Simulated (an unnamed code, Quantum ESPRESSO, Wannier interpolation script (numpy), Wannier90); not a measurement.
# honeycomb InAs sheet capped with Cl on both sides: topological class of the filled bands

Aim: the topological invariants of the filled bands of honeycomb InAs sheet capped with Cl on both sides with spin–orbit coupling.

Method: PBE, plane waves, spinors with spin–orbit coupling, in the unnamed code.

This is a report of a sequence of runs, with most program output left out.

### Step 1. The starting structure

The cell holds 4 atoms: 1 In, 1 As and 2 Cl. Cell: a = 4.620 Å, b = 4.620 Å, c = 18.250 Å, α = 90.0°, β = 90.0°, γ = 120.0°. own sheet built from covalent radii, 13 A of vacuum; start for a relaxation. Vacuum lies along c.

 

### Step 2. Coarse relaxation

The built sheet is only a guess, so atoms and in-plane cell are relaxed first, cheaply: no spin–orbit coupling and a coarse mesh. The height of the cell is held.

File input.yaml:

```yaml
crystal:
  lattice:
    - [4.619559, 0.0, 0.0]
    - [-2.309779, 4.000655, 0.0]
    - [0.0, 0.0, 18.25]
  atoms:
    - { symbol: In, position: [0.33333333, 0.66666667, 0.51328767] }
    - { symbol: As, position: [0.66666667, 0.33333333, 0.48041096] }
    - { symbol: Cl, position: [0.33333333, 0.66666667, 0.6469863] }
    - { symbol: Cl, position: [0.66666667, 0.33333333, 0.35931507] }
kpoints:
  mp_grid: { grid: [4, 4, 1] }
scf:
  occupations: { method: fermi_dirac, width: 0.05 }
  max_iter: 100
hamiltonian:
  xc: pbe
relax:
  adjacent_minimum: "off"
  f_tol: 0.05
  max_steps: 40
  cell: { fix: [c, alpha, beta] }
```

On the command line:

```console
$ dft run input.yaml --threads 4 --pin off --max-ram 10240MiB --backend cpu --events-out ev --progress --plain --runs-dir out
```

Wall time 5.3 s (4 threads of Arm Neoverse V2, shared host); peak memory 0.57 GiB.

Step by step:

```csv
step,energy less that of the first step (eV),largest force component (eV/Å),pressure (GPa),volume (Å³)
1,0.0000,1.0420,-0.34,337.28
2,0.0141,0.8103,-0.49,329.96
3,-0.0595,0.0678,-0.11,331.30
4,-0.0635,0.0683,-0.09,327.25
5,-0.0649,0.0264,-0.01,324.32
6*,-0.0644,0.0265,-0.01,324.32
```

Relaxation steps marked * repeat the geometry before them on a plane-wave basis chosen anew for their cell, so energy and pressure can jump there. Relaxation step 2 was tried and not accepted.

Forces are held to the 6 operations that the run works with; a distortion that breaks them can't arise in this run.

```csv
cell as run,before,after,change
a (Å),4.620,4.530,-1.9 %
b (Å),4.620,4.530,-1.9 %
```

The atoms that moved most (Å, along periodic axes as changes of fractional coordinates times the final cell, across vacuum about the mean position):

```csv
atom,dx,dy,dz,length
In1,0.000,0.000,0.097,0.097
As2,0.000,0.000,-0.058,0.058
Cl4,0.000,0.000,-0.048,0.048
Cl3,0.000,0.000,0.009,0.009
```

### Step 3. Relaxation

A finer mesh and a tighter force limit carry the relaxation on; a new start also renews the basis for the changed cell.

File input.yaml:

```yaml
crystal:
  lattice:
    - [4.5298881106, -2.831e-07, 0.0]
    - [-2.2649438102, 3.9229983216, 0.0]
    - [0.0, 0.0, 18.25]
  atoms:
    - { symbol: In, position: [0.3333333333, 0.6666666667, 0.5185801767] }
    - { symbol: As, position: [0.6666666667, 0.3333333333, 0.4772133732] }
    - { symbol: Cl, position: [0.3333333333, 0.6666666667, 0.6475029442] }
    - { symbol: Cl, position: [0.6666666667, 0.3333333333, 0.3567035059] }
kpoints:
  mp_grid: { grid: [6, 6, 1] }
scf:
  occupations: { method: fermi_dirac, width: 0.05 }
  max_iter: 100
hamiltonian:
  xc: pbe
relax:
  adjacent_minimum: "off"
  f_tol: 0.01
  max_steps: 60
  cell: { fix: [c, alpha, beta] }
```

Wall time 3.4 s (4 threads); peak memory 0.58 GiB; 12 s of CPU time.

Relaxation path:

```csv
step,energy less that of the first step (eV),largest force component (eV/Å),pressure (GPa),volume (Å³)
1,0.0000,0.0187,-0.02,324.32
2,-0.0001,0.0072,-0.01,323.66
3*,-0.0001,0.0071,-0.01,323.66
```

Relaxation steps marked * repeat the geometry before them on a plane-wave basis chosen anew for their cell, so energy and pressure can jump there.

Forces are held to the 6 operations that the run works with; a distortion that breaks them can't arise in this run.

```csv
cell as run,before,after,change
a (Å),4.530,4.525,-0.1 %
b (Å),4.530,4.525,-0.1 %
```

The relaxations use PAW potentials, the runs below norm-conserving ones.

### Step 4. Self-consistent run, the unnamed code

Spin–orbit coupling can change the order of the bands, so the run uses two-component states.

File input.yaml:

```yaml
crystal:
  lattice:
    - [4.5252873198, -2.828e-07, 0.0]
    - [-2.262643415, 3.9190139198, 0.0]
    - [0.0, 0.0, 18.25]
  atoms:
    - { symbol: In, position: [0.3333333333, 0.6666666667, 0.5185322921] }
    - { symbol: As, position: [0.6666666667, 0.3333333333, 0.4772254883] }
    - { symbol: Cl, position: [0.3333333333, 0.6666666667, 0.6475239826] }
    - { symbol: Cl, position: [0.6666666667, 0.3333333333, 0.356718237] }
kpoints:
  mp_grid: { grid: [6, 6, 1] }
  band_path:
    path:
      - [0.0, 0.0, 0.0]
      - [0.5, 0.0, 0.0]
      - [0.3333333333, 0.3333333333, 0.0]
      - [0.0, 0.0, 0.0]
    npoints: 15
scf:
  occupations: { method: fermi_dirac, width: 0.05 }
  n_extra_bands: 12
  max_iter: 120
hamiltonian:
  xc: pbe
  pseudopotentials: { kind: nc_fr }
magnetization:
  noncollinear: true
  spin_orbit: true
basis:
  ecutwfc: 910.0
output:
  write_bands: true
  eigenvalues: true
checkpoint:
  write: ck
```

Run time: 92 s. Hardware: 4 threads; peak memory 3.8 GiB.

This step gave:

| Property | Result |
| --- | --- |
| Fermi energy | -2.635 eV |
| gap, the smaller of mesh and path | 0.33 eV |

The run, held to time reversal, converged; its Fermi energy lies at -2.64 eV on this program's zero.

The cutoff lies under the one recommended for these potentials, to save time; total energies need not be converged at it.

### Step 5. Topological invariants

The run restarts from the converged density, follows the filled states over planes of the zone, and reads parities where the symmetry of the state allows it.

input.yaml, the sections that differ from step 4:

```yaml
kpoints:
  mp_grid: { grid: [6, 6, 1] }
checkpoint:
  read: ck
output:
  topological_invariants: true
# crystal, scf, hamiltonian, magnetization, basis: as in step 4
```

It took 69 s on 4 threads; peak memory 3.2 GiB.

Planes of the zone:

```csv
normal,place,result
b3,centre,ν = 0
```

The Z₂ index is 0: no edge states are protected by time reversal.

### Step 6. Outcome

| Property | Result |
| --- | --- |
| direct gap between filled and empty bands | open |
| Z₂ index of the sheet | 0 |

The Z₂ index is 0: no edge states are protected by time reversal.

[Logs and program files are shortened in this print: banners, set-up blocks, solver, clock and traceback lines can be left out without a mark of their own.]

[Logs are printed without paths, hosts, clocks, repeated set-up lines and the standing remarks that a program may print on its own settings, such as how far it seeks lower states.]

[Hosts, paths, dates, database ids (printed as entryN), source tags and the programs' standing remarks are cut or masked in the printed files.]

[Where a cell is said to come from a database of computed structures, the database is the Materials Project.]

[Lattice constants of own cells that a recipe calls measured were typed without a cited source.]

[This study's Quantum ESPRESSO runs used version 7.5.]
